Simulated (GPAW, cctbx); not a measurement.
## What do these deviations say about the bonding?

Ti3NbC4, Pm-3m (no. 221), a = 4.3760 Å, b = 4.3760 Å, c = 4.3760 Å, α = 90.00°, β = 90.00°, γ = 90.00°.

| atom | mult. | x | y | z |
| --- | --- | --- | --- | --- |
| Nb1 | 1 | 0 | 0 | 0 |
| Ti1 | 3 | 0 | 1/2 | 1/2 |
| C1 | 3 | 1/2 | 0 | 0 |
| C2 | 1 | 1/2 | 1/2 | 1/2 |

The cell is our own: ordered rocksalt alloy in the eight-atom cube, 1 of 4 Ti sites given to Nb.

Absolute values of the static structure factors of the conventional cell from DFT (PBE, GPAW) against free spherical atoms, in electrons:

| hkl | d (Å) | free atoms | crystal |
| --- | --- | --- | --- |
| 010 | 4.376 | 17.91 | 17.69 |
| 011 | 3.094 | 17.04 | 16.83 |
| 111 | 2.526 | 66.19 | 64.66 |
| 020 | 2.188 | 89.10 | 89.43 |
| 021 | 1.957 | 15.26 | 15.24 |
| 121 | 1.786 | 14.85 | 14.85 |
| 022 | 1.547 | 73.95 | 73.76 |
| 122 | 1.459 | 13.93 | 14.02 |
| 030 | 1.459 | 13.93 | 14.11 |
| 031 | 1.384 | 13.70 | 13.81 |

**Question.** Which way does charge move, and which reflections show it best?

Project each element's phase sum on the total phase. |F| rises if density moves to atoms that scatter in phase and falls if it moves to atoms that scatter against it; the rule is for low angles, since changes of shape take over beyond. Where all elements are in phase the terms compete, and the compactness of the donor's and the acceptor's density matters too.

| hkl | Nb in phase | Ti in phase | C in phase | change (e) | (%) |
| --- | --- | --- | --- | --- | --- |
| 010 | +1.0 | -1.0 | 0.0 | -0.22 | -1.2 |
| 011 | +1.0 | -1.0 | 0.0 | -0.21 | -1.2 |
| 111 | +1.0 | +3.0 | -4.0 | -1.53 | -2.3 |
| 020 | +1.0 | +3.0 | +4.0 | +0.33 | +0.4 |
| 021 | +1.0 | -1.0 | 0.0 | -0.02 | -0.2 |
| 121 | +1.0 | -1.0 | 0.0 | 0.00 | 0.0 |
| 022 | +1.0 | +3.0 | +4.0 | -0.19 | -0.3 |
| 122 | +1.0 | -1.0 | 0.0 | +0.09 | +0.6 |

Low-angle reflections that set elements apart and change by more than 0.05 e: 010, 011 and 111 (021 and 121 hardly move and tell little). The signs fit a gain of density on C and a loss on Nb and Ti. The best witness is 111, -2.3 %, where C enters with -4.0. The real-space density agrees: Voronoi charges Nb +0.76, Ti +0.36, C -0.46 e. The shortest bond, Nb–C, has Δρ = +0.03 e/Å³ at its midpoint, low for a shared bond; with the charge transfer this is a polar contact.

Run times and hardware (Ti3NbC4), on shared hosts:

| program | run | level | atoms | k-mesh | cutoff | hardware | wall time |
| --- | --- | --- | --- | --- | --- | --- | --- |
| GPAW | relaxation | PBE | 8 | 5×5×5 | 650 eV | 4 MPI ranks of Arm Neoverse N1 | 61 s |
| GPAW | SCF and density | PBE | 8 | 7×7×7 | 600 eV | 4 MPI ranks of Arm Neoverse N1 | 43 s |
| cctbx | structure factors | – | – | – | – | 1 thread of Arm Neoverse N1 | 0.67 s |

Each time is that of one step. Some steps read the files of earlier runs, which need not all be listed here.
